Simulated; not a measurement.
**1 ML Co on Pd(001), 3 substrate layers: parallel and opposed starts**

A self-consistent run ends on one state, which hangs on the start. Several orders of 1 ML Co on Pd(001), 3 substrate layers are therefore started and their energies compared.

Program: an electronic-structure code. Level of theory: PBEsol; plane-wave spin-polarised DFT, collinear, PAW, self-consistent single point; PAW set soft_1. Results are calculated unless marked as measured.

**1. Set-up**

The cell holds 4 atoms: 3 Pd and 1 Co. Cell: a = 2.753 Å, b = 2.753 Å, c = 19.656 Å, α = 90.0°, β = 90.0°, γ = 90.0°. pseudomorphic film on the measured substrate lattice, hard-sphere layer spacings, unrelaxed, 14 A of vacuum. Vacuum lies along c.

**2. Run 1 (ferro +)**

The density is converged from the given moments; the state reached depends on that start.

All moments start parallel, the simplest order.

Input file input.yaml:

```yaml
crystal:
  lattice:
    - [2.752767, 0.0, 0.0]
    - [0.0, 2.752767, 0.0]
    - [0.0, 0.0, 19.656243]
  atoms:
    - { symbol: Pd, position: [0.0, 0.0, 0.356121] }
    - { symbol: Pd, position: [0.5, 0.5, 0.455148] }
    - { symbol: Pd, position: [0.0, 0.0, 0.554175] }
    - { symbol: Co, position: [0.5, 0.5, 0.643879], spin: 2.0 }
magnetization:
  spin_polarized: true
kpoints:
  mp_grid: { grid: [14, 14, 1] }
hamiltonian:
  xc: pbesol
  pseudopotentials: { kind: paw, paw: { folder: soft_1 }, xc_functional: pbe }
scf:
  occupations: { method: fermi_dirac, width: 0.15 }
  lower_state_search: "off"
checkpoint:
  write: ground.run
  compress: false
  write_wavefunctions: false
  write_every: 100000
```

Started as:

```sh
dft run input.yaml --threads 4 --pin off --max-ram 8192MiB --backend cpu --events-out ev --progress --plain --runs-dir out
```

Numbers of over 12 decimals in the logs are rounded to 6 here.

Log:

```text
band count auto-derived: 45 (N_el = 71.0; filled up to band 36; 44 by the electrons, moments and atoms)
Engine: dft, aarch64-unknown-linux-gnu
Pseudopotentials: kind: paw
Pseudopotential: Pd, paw, valence charge 18, recommended cutoff 420 eV (normal), soft_1/Pd.paw
Pseudopotential: Co, paw, valence charge 17, recommended cutoff 420 eV (normal), soft_1/Co.paw
Functional definition: PBEsol
  exchange = pbesol_x
  correlation = pbesol_c
Crystal: 4 atoms, lattice volume = 148.950 Å³
Basis set: ecut = 420 eV, 2957 PW (Γ)
Bands: 45, of which v1, the nominal top of the filled ones, is band 36 counted from 1 (35 counted from 0)
Symmetry: 8 space group operations
Space group: P4mm (ITA 99), of the structure as read, at distance tolerance 5.3e-5 Å
Magnetic group: BNS 99.163 (UNI 823), of the structure as read, at distance tolerance 5.3e-5 Å
k-points: 36 of 196
Non-local potential: Pd, projectors of the file, l = 0: 2, l = 1: 2, l = 2: 2, l = 3: 1
Non-local potential: Co, projectors of the file, l = 0: 3, l = 1: 2, l = 2: 3, l = 3: 1
PAW form: soft (Blöchl's): semilocal exchange-correlation on the pseudo side does not see the compensation charge
PAW frozen core: Pd, regenerated for the run's functional, and the local potential with it (the file was generated under x = pbe(κ = 0.804, μ = 0.219515), c = pbe(β = 0.066725))
PAW frozen core: Co, regenerated for the run's functional, and the local potential with it (the file was generated under x = pbe(κ = 0.804, μ = 0.219515), c = pbe(β = 0.066725))
PAW one-centre angular grid: Pd, 590 points (default); XC on 64 Gauss nodes
PAW one-centre angular grid: Co, 590 points (default); XC on 64 Gauss nodes
Initial density: superposition of atomic densities (neutral atoms: chi_scale 0, normalization atom)
Starting moments: Σ|m| = 2 μB on 1 of 4 sites
Initial wavefunctions: pseudopotential atomic-orbital guess
Functional: x = pbesol(κ = 0.804, μ = 0.123457), c = pbesol(β = 0.046)
SCF iter   1: F=—  HF=-25825.774464 eV  |F-HF|=—  |Δ(HF+E_count)|=         —  Δρ=1.87e-1 (↑8.95e-2 ↓1.87e-1)  dr2=3.36e2  dr2_m=5.91e0  M=0.117 μB ∫|m|=0.189 μB  β_m=0.30  ethr=3.10e-3  ⟨swp⟩=8.7  Hψ=14400  notcnv=0  defer=2
preconditioner: auto → LDOS  [metal: Δε(μ)=0.008 eV  Ē_g=7.188 eV  σ=0.150 eV  W_gap=0.01  n_scr=34 (ndim 8)  ℏωp=19.0 eV  f_vac=0.552  D(μ)=5.17/eV (n_scr^D=42)]
spin=Collinear: LDOS preconditioning applied to the charge; magnetization (m = ρ↑ − ρ↓) channel mixes plain (no charge-response kernel on spin).
SCF iter   2: F=—  HF=-25816.956700 eV  |F-HF|=—  |Δ(HF+E_count)|=    8.82e0  Δρ=1.51e-1 (↑1.36e-1 ↓1.51e-1)  dr2=1.85e2  dr2_m=1.44e-1  M=1.770 μB ∫|m|=1.802 μB  β_m=1.00  ethr=3.10e-3  ⟨swp⟩=3.8  Hψ=8254  notcnv=0  defer=34
SCF iter   3: F=—  HF=-25811.759199 eV  |F-HF|=—  |Δ(HF+E_count)|=    5.20e0  Δρ=8.56e-2 (↑3.31e-2 ↓8.56e-2)  dr2=6.26e1  dr2_m=1.31e0  M=0.846 μB ∫|m|=0.952 μB  β_m=0.30  ethr=3.10e-3  ⟨swp⟩=3.4  Hψ=8372  notcnv=0  defer=30
SCF iter   4: F=—  HF=-25811.530856 eV  |F-HF|=—  |Δ(HF+E_count)|=   2.28e-1  Δρ=9.98e-2 (↑2.28e-2 ↓9.98e-2)  dr2=5.84e1  dr2_m=2.64e0  M=2.675 μB ∫|m|=2.702 μB  β_m=1.00  ethr=3.10e-3  ⟨swp⟩=2.4  Hψ=5620  notcnv=0  defer=77
SCF iter   5: F=—  HF=-25810.195120 eV  |F-HF|=—  |Δ(HF+E_count)|=    1.34e0  Δρ=1.52e-2 (↑1.47e-2 ↓1.52e-2)  dr2=1.28e0  dr2_m=2.37e-1  M=2.373 μB ∫|m|=2.431 μB  β_m=0.30  ethr=3.10e-3  ⟨swp⟩=2.1  Hψ=6852  notcnv=0  defer=76
SCF iter   6: F=—  HF=-25810.538668 eV  |F-HF|=—  |Δ(HF+E_count)|=   3.44e-1  Δρ=1.25e-2 (↑1.25e-2 ↓7.57e-3)  dr2=9.78e-1  dr2_m=2.52e-2  M=2.477 μB ∫|m|=2.550 μB  β_m=1.00  ethr=1.80e-3  ⟨swp⟩=2.2  Hψ=3931  notcnv=0  defer=80
SCF iter   7: F=—  HF=-25810.714686 eV  |F-HF|=—  |Δ(HF+E_count)|=   1.76e-1  Δρ=6.99e-3 (↑4.51e-3 ↓6.99e-3)  dr2=9.33e-2  dr2_m=3.51e-2  M=2.358 μB ∫|m|=2.462 μB  β_m=0.30  ethr=1.38e-3  ⟨swp⟩=1.9  Hψ=3700  notcnv=0  defer=84
SCF iter   8: F=—  HF=-25810.788792 eV  |F-HF|=—  |Δ(HF+E_count)|=   7.41e-2  Δρ=7.56e-3 (↑4.00e-3 ↓7.56e-3)  dr2=7.65e-1  dr2_m=8.83e-3  M=2.517 μB ∫|m|=2.619 μB  β_m=1.00  ethr=1.31e-4  ⟨swp⟩=2.1  Hψ=5670  notcnv=0  defer=85
SCF iter   9: F=—  HF=-25810.798737 eV  |F-HF|=—  |Δ(HF+E_count)|=   9.95e-3  Δρ=3.66e-3 (↑3.66e-3 ↓1.35e-3)  dr2=1.25e-1  dr2_m=2.59e-3  M=2.486 μB ∫|m|=2.608 μB  β_m=0.30  ethr=1.31e-4  ⟨swp⟩=1.4  Hψ=3418  notcnv=0  defer=85
SCF iter  10: F=—  HF=-25810.820371 eV  |F-HF|=—  |Δ(HF+E_count)|=   2.16e-2  Δρ=5.54e-3 (↑2.03e-3 ↓5.54e-3)  dr2=6.40e-2  dr2_m=1.90e-2  M=2.409 μB ∫|m|=2.541 μB  β_m=0.30  ethr=1.31e-4  ⟨swp⟩=1.1  Hψ=3237  notcnv=0  defer=86
[...]
spin-set hold released at iteration 15 (site moments' squared step at or under half its running peak, from the soft ceiling on): the magnetisation degrees of freedom join the quasi-Newton model from the next iteration; the mixer history was flushed
[...]
SCF iter  24: F=—  HF=-25810.843227 eV  |F-HF|=—  |Δ(HF+E_count)|=   1.80e-8  Δρ=7.45e-6 (↑3.58e-6 ↓7.45e-6)  dr2=4.11e-7  dr2_m=1.86e-8  M=2.501 μB ∫|m|=2.659 μB  β_m=0.81  ethr=7.67e-10  ⟨swp⟩=2.2  Hψ=4635  notcnv=0  defer=89
iter 25 met the thresholds in force, and the SCF goes on: an eigenvalue changes by 0.78 meV, over its tolerance of 0.50 meV (output.eigenvalues, Limitations)
SCF iter  25: F=-25810.843227 eV  HF=-25810.843227 eV  |F-HF|=7.98e-9  |Δ(HF+E_count)|=   3.76e-9  Δρ=1.68e-6 (↑9.68e-7 ↓1.68e-6)  dr2=1.09e-8  dr2_m=1.19e-9  M=2.501 μB ∫|m|=2.659 μB  β_m=0.87  ethr=1.41e-10  ⟨swp⟩=1.1  Hψ=6721  notcnv=0
iter 26 met the thresholds in force, and the SCF goes on: an eigenvalue changes by 1.76 meV, over its tolerance of 0.50 meV (output.eigenvalues, Limitations)
SCF iter  26: F=-25810.843227 eV  HF=-25810.843227 eV  |F-HF|=4.10e-8  |Δ(HF+E_count)|=   3.54e-9  Δρ=3.10e-6 (↑5.26e-7 ↓3.10e-6)  dr2=4.24e-8  dr2_m=2.39e-9  M=2.501 μB ∫|m|=2.659 μB  β_m=1.00  ethr=1.53e-11  ⟨swp⟩=1.5  Hψ=8455  notcnv=0
Mixer restart at iter 26: flushing history
SCF iter  27: F=-25810.842837 eV  HF=-25810.843231 eV  |F-HF|=3.95e-4  |Δ(HF+E_count)|=   3.85e-6  Δρ=2.20e-4 (↑4.77e-5 ↓2.20e-4)  dr2=4.04e-4  dr2_m=1.39e-5  M=2.503 μB ∫|m|=2.662 μB  β_m=1.00  ethr=1.53e-11  ⟨swp⟩=3.5  Hψ=7456  notcnv=0  defer=89  κ⁻¹=1.0e0(r=1)
SCF iter  28: F=-25810.843227 eV  HF=-25810.843227 eV  |F-HF|=5.81e-7  |Δ(HF+E_count)|=   3.83e-6  Δρ=6.64e-6 (↑3.86e-6 ↓6.64e-6)  dr2=5.97e-7  dr2_m=3.74e-9  M=2.501 μB ∫|m|=2.659 μB  β_m=1.00  ethr=1.53e-11  ⟨swp⟩=3.4  Hψ=7431  notcnv=0  defer=89  κ⁻¹=3.2e-4(r=2)
SCF iter  29: F=-25810.843227 eV  HF=-25810.843227 eV  |F-HF|=1.14e-7  |Δ(HF+E_count)|=   1.80e-8  Δρ=2.33e-6 (↑1.99e-6 ↓2.33e-6)  dr2=1.18e-7  dr2_m=8.04e-10  M=2.501 μB ∫|m|=2.659 μB  β_m=1.00  ethr=1.53e-11  ⟨swp⟩=2.0  Hψ=4701  notcnv=0  defer=89  κ⁻¹=2.2e-5(r=3)
SCF iter  30: F=-25810.843227 eV  HF=-25810.843227 eV  |F-HF|=4.80e-9  |Δ(HF+E_count)|=   6.42e-9  Δρ=7.86e-7 (↑5.47e-7 ↓7.86e-7)  dr2=5.08e-9  dr2_m=5.83e-11  M=2.501 μB ∫|m|=2.659 μB  ethr=1.53e-11  ⟨swp⟩=2.4  Hψ=6181  notcnv=0
SCF 1 converged in 30 iterations: F = -25810.843227 eV  dr2 = 5.08e-9
  greatest PAW one-centre occupation: 1.002 electrons in one spin orbital (limit 2), on the Co atom at site 3 (counted from 0), in its partial waves of l = 1
SCF converged after 30 iterations
an eigenvalue changed by more than its tolerance at an iteration that met the thresholds in force, so the SCF went on 2 times, its first undamped step at iteration 26: the last check found none over its tolerance
Magnetization: 2.5007 μB (36.7503 up, 34.2497 down)
Absolute magnetization: 2.6596 μB (∫|ρ↑−ρ↓|, with the PAW one-centre terms)
Spin contamination: 0.2667 ħ² per cell (⟨S²⟩ above its minimum at these occupations)
Per-site moments (μB) at R_I (Å): [(0.047762, 1.135516), (0.103191, 1.135516), (0.295199, 1.083383), (2.100538, 1.083383)]
Free energy (F): -25810.843227 eV
Harris-Foulkes:  -25810.843227 eV  (|F-HF|=4.80e-9)
Internal energy: -25810.352068 eV  (E = F + TS)
E sigma→0 (E₀):  -25810.597648 eV
Entropy (-TS):   -0.491159 eV (-122.790 meV/atom)
Fermi energy:    4.180626 eV
--- Per-component energies (eV) ---
  E_band       = -1735.604159
  E_kinetic    = 1631.095010
  E_local      = -85523.198923  (includes V_loc(G=0)·N_el)
  E_nonlocal   = 1557.975852
  E_hartree    = 41536.116029
  E_xc         = -499.600039
  E_vxc        = -635.770049  (∫ρ·V_xc dr)
  E_paw        = -12777.235494  (= ΣΔE_a)
  E_vpaw       = -1837.933380  (= ΣTr[D̂ρ^β])
  E_aug_tail   = 0.000657  (compensation charges beyond the density's cutoff)
  E_ewald      = 28263.398845
  E_core_change = 1.095995  (= ΣΔE_core)
  E_smearing   = -0.491159  (= −TS)
  E_closure    = -0.000000  (closes the sum)
  Σ components = -25810.843227   (vs F -25810.843227, Δ=0.00e0)
```

Elapsed: 27 s, on 4 threads of Arm Neoverse V2, shared host; peak memory 0.6 GiB; 1.7 min of CPU time.

In the SCF lines HF is the Harris–Foulkes energy and dr2 the Hartree energy of the density residual, in eV; the loop may stop once dr2 is under the threshold and the program's other checks hold. Hψ counts applications of the Hamiltonian.

Site moment by atom:

```
atom  site moment (μB)
 Pd1              0.05
 Pd2              0.10
 Pd3              0.30
 Co4              2.10
```

The run ends ferromagnetic, with moments up to 2.10 μB.

**3. Order 2, typed as antiferro q=(1/2,1/2,0) +−**

Wavevectors q are in fractions of the reciprocal vectors of the first cell as typed.

Opposed moments come next; the k mesh has the same density, so that energies compare.

The cell is doubled to 8 atoms to hold this order.

input.yaml, the sections that differ from step 2:

```yaml
crystal:
  lattice:
    - [5.505534, 0.0, 0.0]
    - [2.752767, 2.752767, 0.0]
    - [0.0, 0.0, 19.656243]
  atoms:
    - { symbol: Pd, position: [0.0, 0.0, 0.356121] }
    - { symbol: Pd, position: [0.5, 0.0, 0.356121] }
    - { symbol: Pd, position: [0.0, 0.5, 0.455148] }
    - { symbol: Pd, position: [0.5, 0.5, 0.455148] }
    - { symbol: Pd, position: [0.0, 0.0, 0.554175] }
    - { symbol: Pd, position: [0.5, 0.0, 0.554175] }
    - { symbol: Co, position: [0.0, 0.5, 0.643879], spin: 2.0 }
    - { symbol: Co, position: [0.5, 0.5, 0.643879], spin: -2.0 }
kpoints:
  mp_grid: { grid: [7, 14, 1] }
# magnetization, hamiltonian, scf, checkpoint: as in step 2
```

Log:

```text
[...]
Crystal: 8 atoms, lattice volume = 297.899 Å³
Basis set: ecut = 420 eV, 5873 PW (Γ)
Bands: 90, of which v1, the nominal top of the filled ones, is band 71 counted from 1 (70 counted from 0)
[... 1 set-up line as in the run before ...]
[...]
k-points: 20 of 98
[...]
Starting moments: Σ|m| = 4 μB on 2 of 8 sites
Starting magnetic order: antiferromagnet; a translation exchanges its spin sublattices: spin-degenerate at every k-point
[...]
SCF iter   1: F=—  HF=-51651.600221 eV  |F-HF|=—  |Δ(HF+E_count)|=         —  Δρ=1.46e-1 (↑1.46e-1 ↓1.46e-1)  dr2=6.71e2  dr2_m=1.16e1  M=0.000 μB ∫|m|=0.362 μB  β_m=0.30  ethr=3.10e-3  ⟨swp⟩=7.5  Hψ=7616  notcnv=0  defer=23
[...]
SCF iter  10: F=—  HF=-51621.234345 eV  |F-HF|=—  |Δ(HF+E_count)|=   4.56e-2  Δρ=8.15e-3 (↑8.15e-3 ↓8.15e-3)  dr2=1.31e-1  dr2_m=1.71e-1  M=0.000 μB ∫|m|=4.190 μB  β_m=0.30  ethr=1.55e-4  ⟨swp⟩=1.1  Hψ=1750  notcnv=0  defer=85
[...]
spin-set hold released at iteration 10 (site moments contracting): the magnetisation degrees of freedom join the quasi-Newton model from the next iteration; the mixer history was flushed
SCF iter  11: F=—  HF=-51621.259215 eV  |F-HF|=—  |Δ(HF+E_count)|=   2.49e-2  Δρ=6.68e-3 (↑6.68e-3 ↓6.68e-3)  dr2=2.16e-1  dr2_m=1.07e-1  M=0.000 μB ∫|m|=4.149 μB  β_m=0.65  ethr=9.24e-5  ⟨swp⟩=1.8  Hψ=1781  notcnv=0  defer=85
[...]
SCF iter  26: F=-51621.282774 eV  HF=-51621.282774 eV  |F-HF|=7.36e-9  |Δ(HF+E_count)|=   3.52e-8  Δρ=8.09e-7 (↑8.08e-7 ↓8.09e-7)  dr2=7.56e-9  dr2_m=1.05e-10  M=0.000 μB ∫|m|=4.195 μB  ethr=7.04e-11  ⟨swp⟩=2.9  Hψ=3791  notcnv=0
SCF 1 converged in 26 iterations: F = -51621.282774 eV  dr2 = 7.56e-9
[...]
SCF converged after 26 iterations
Magnetization: 0.0000 μB (71.0000 up, 71.0000 down)
Absolute magnetization: 4.2069 μB (∫|ρ↑−ρ↓|, with the PAW one-centre terms)
[...]
Per-site moments (μB) at R_I (Å): [(3.934732892888607e-17, 1.135516), (-5.973280593677723e-17, 1.135516), (-0.013595, 1.135516), (0.013595, 1.135516), (1.2404691302548577e-16, 1.083383), (-1.7344841560819833e-16, 1.083383), (1.909589, 1.083383), (-1.909589, 1.083383)]
Free energy (F): -51621.282774 eV
[...]
Internal energy: -51620.035518 eV  (E = F + TS)
E sigma→0 (E₀):  -51620.659146 eV
Entropy (-TS):   -1.247256 eV (-155.907 meV/atom)
Fermi energy:    4.177607 eV
[...]
```

Elapsed: 24 s, on 4 threads; peak memory 1.2 GiB.

Site moment by atom:

```
atom  site moment (μB)
 Pd1              0.00
 Pd2              0.00
 Pd3             -0.01
 Pd4              0.01
 Pd5              0.00
 Pd6              0.00
 Co7              1.91
 Co8             -1.91
```

The run ends antiferromagnetic, with moments up to 1.91 μB, 50.5 meV an atom above the first run in free energy.

**4. Start 3: antiferro q=(0,1/2,0) +−**

A self-consistent run from these starting moments shows which magnetic state they lead to.

The cell is doubled to 8 atoms to hold this order.

This run holds the same structure in another cell (a 5.506 → 2.753 Å, b 3.893 → 5.506 Å, γ 45.0 → 90.0°).

input.yaml, the sections that differ from step 3:

```yaml
crystal:
  lattice:
    - [2.752767, 0.0, 0.0]
    - [0.0, 5.505534, 0.0]
    - [0.0, 0.0, 19.656243]
  atoms:
    - { symbol: Pd, position: [0.0, 0.0, 0.356121] }
    - { symbol: Pd, position: [0.0, 0.5, 0.356121] }
    - { symbol: Pd, position: [0.5, 0.25, 0.455148] }
    - { symbol: Pd, position: [0.5, 0.75, 0.455148] }
    - { symbol: Pd, position: [0.0, 0.0, 0.554175] }
    - { symbol: Pd, position: [0.0, 0.5, 0.554175] }
    - { symbol: Co, position: [0.5, 0.25, 0.643879], spin: 2.0 }
    - { symbol: Co, position: [0.5, 0.75, 0.643879], spin: -2.0 }
kpoints:
  mp_grid: { grid: [14, 7, 1] }
# magnetization, hamiltonian, scf, checkpoint: as in step 3
```

Log:

```text
[...]
Crystal: 8 atoms, lattice volume = 297.899 Å³
Basis set: ecut = 420 eV, 5815 PW (Γ)
Bands: 90, of which v1, the nominal top of the filled ones, is band 71 counted from 1 (70 counted from 0)
Symmetry: 4 space group operations
[...]
k-points: 32 of 98
[...]
Starting moments: Σ|m| = 4 μB on 2 of 8 sites
[...]
Free energy (F): -51621.426295 eV
[...]
Internal energy: -51620.273752 eV  (E = F + TS)
E sigma→0 (E₀):  -51620.850023 eV
Entropy (-TS):   -1.152543 eV (-144.068 meV/atom)
Fermi energy:    4.199000 eV
[...]
[key lines of the parts left out:]
SCF converged after 23 iterations
Magnetization: 0.0000 μB (71.0000 up, 71.0000 down)
```

Elapsed: 35 s, on 4 threads; peak memory 1.4 GiB; 2.2 min of CPU time.

Site moment by atom:

```
atom  site moment (μB)
 Pd1              0.00
 Pd2              0.00
 Pd3              0.00
 Pd4              0.00
 Pd5              0.00
 Pd6              0.00
 Co7              1.98
 Co8             -1.98
```

The run ends antiferromagnetic, with moments up to 1.98 μB, 32.5 meV an atom above the first run in free energy.

**5. Energies of the orders**

Lowest of the starts tried; no proof of the ground state. Ranking, by row:

```
               typed order        final state  order kept  energy over the lowest (meV an atom)  energy (meV a magnetic atom)  largest moment (μB)  net moment (μB a cell)  atoms
                   ferro +      ferromagnetic         yes                                     0                             0                2.101                   2.501      4
  antiferro q=(0,1/2,0) +-  antiferromagnetic         yes                                 32.52                         130.1                1.978                       0      8
antiferro q=(1/2,1/2,0) +-  antiferromagnetic         yes                                 50.46                         201.8                 1.91                       0      8
```

**6. Check by the couplings**

Couplings from a run on the lowest state (constrained moments), the nearest shells, then any above a tenth of the largest J:

```
 pair  distance (Å)  mean J (meV)  range within the shell (meV)
Co–Co          2.75          24.4                             0
Co–Co          3.89          2.85                             0
Co–Co          5.51        -0.302                             0
Co–Co          6.16         0.341                             0
Co–Co          7.79       -0.0450                             0
```

With E = −Σ J e·e over ordered pairs, summed pair by pair out to 8.26 Å, the orders cost (meV a magnetic atom):

```
               typed order  self-consistent  from the couplings
                   ferro +              0.0                 0.0
  antiferro q=(0,1/2,0) +-            130.1               123.1
antiferro q=(1/2,1/2,0) +-            201.8               200.6
```

**7. Results**

| Property | Result |
| --- | --- |
| lowest state found | ferromagnetic (typed ferro +) |
| largest site moment in that state | 2.10 μB |
| net moment a cell in that state | 2.5 μB |
| next state | antiferromagnetic, 130 meV a magnetic atom higher |

Of the runs that finished, the ferromagnetic state from the start «ferro +» lies lowest, with moments up to 2.10 μB, 130 meV a magnetic atom below the next, an antiferromagnetic state. The couplings rank the orders as the self-consistent runs do; the largest miss is 6.96 meV, on an order at 130 meV. These are free energies at a smearing of 0.15 eV; extrapolated to zero width the step to the next state is 173 meV a magnetic atom.

**Limits.** Only free energies at a smearing of 0.15 eV are compared; with states at the Fermi level the differences shift at zero width. Only 3 distinct collinear end states were compared; further patterns, canted and longer-period orders are not in the ranking. The program's own search for lower states was off in the run that this rests on.

[Logs and program files are shortened in this print: banners, set-up blocks, solver, clock and traceback lines can be left out without a mark of their own.]

[Logs are printed without paths, hosts, clocks, repeated set-up lines and the standing remarks that a program may print on its own settings, such as how far it seeks lower states.]

[Hosts, paths, dates, database ids (printed as entryN), source tags and the programs' standing remarks are cut or masked in the printed files.]

[Where a cell is said to come from a database of computed structures, the database is the Materials Project.]
